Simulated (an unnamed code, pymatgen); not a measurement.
# Indexing a powder pattern

The list is the powder pattern of one crystalline phase, taken with Cu Kα (mean) X-rays, λ = 1.54184 Å. Its formula is Mg3FeS4.

The pattern is calculated, not measured: kinematic powder X-ray diffraction, neutral independent atoms without anomalous dispersion, Lorentz-polarisation factor of an unpolarised beam without monochromator (pymatgen; no thermal factor). Listed are lines of intensity 0.1 or more between 5° and 70°.

```
2θ (°)      I
15.928   14.0
22.599    7.9
27.770  100.0
36.095    2.5
39.677    4.0
46.142   65.6
49.120    2.6
51.969    1.3
54.711   37.9
59.939    2.6
62.450    2.0
67.310    9.7
69.675    0.8
```

**Task.** Index the lines, give the cell and say what the absences tell of the space group.

Take 1/d² = (2 sin θ/λ)² for each line. The values are whole multiples N of one number, 0.032298 Å⁻², so the metric is cubic with N = h² + k² + l².

```
2θ (°)  1/d² (Å⁻²)   N       hkl  a = d√N (Å)
15.928     0.03230   1       100       5.5642
22.599     0.06460   2       110       5.5642
27.770     0.09690   3       111       5.5642
36.095     0.16150   5       210       5.5642
39.677     0.19379   6       211       5.5643
46.142     0.25839   8       220       5.5643
49.120     0.29069   9  221, 300       5.5643
51.969     0.32299  10       310       5.5643
54.711     0.35528  11       311       5.5643
59.939     0.41988  13       320       5.5643
62.450     0.45218  14       321       5.5643
67.310     0.51677  16       400       5.5643
69.675     0.54908  17  410, 322       5.5643
```

Cell: a = 5.5643 Å; volume 172.3 Å³.

In the true structure no condition holds for general hkl: the lattice is primitive. The space group sets no further condition on zones or rows. Absences alone leave P23, Pm-3, P432, P-43m and Pm-3m; intensities must choose among them.

In the model, 1 formula unit of Mg3FeS4 fills the cell, 21.5 Å³ a site, density 2.48 g/cm³.

Structure used (Mg₃FeS₄, P-43m (no. 215)):

| site | atom | x | y | z |
| --- | --- | --- | --- | --- |
| 1a | Fe | 0 | 0 | 0 |
| 4e | S | 0.2399 | 0.2399 | 0.2399 |
| 3c | Mg | 0 | 1/2 | 1/2 |

A made-up structure: cell and coordinates come from a PBEsol relaxation of a made-up starting structure.

What the underlying runs cost (Mg3FeS4), all on 4 threads of Arm Neoverse V1, shared host:

| program | run | level | atoms | k-mesh | cutoff | wall time |
| --- | --- | --- | --- | --- | --- | --- |
| pymatgen | X-ray powder pattern | – | – | – | – | 1.5 s |
| unnamed code | cell relaxation | PBEsol, spin-polarised | 8 | 5×5×5 | 420 eV | 26 s |

[Logs are printed without paths, hosts, clocks, repeated set-up lines and the standing remarks that a program may print on its own settings, such as how far it seeks lower states.]

[A formula made up here can match a known compound.]
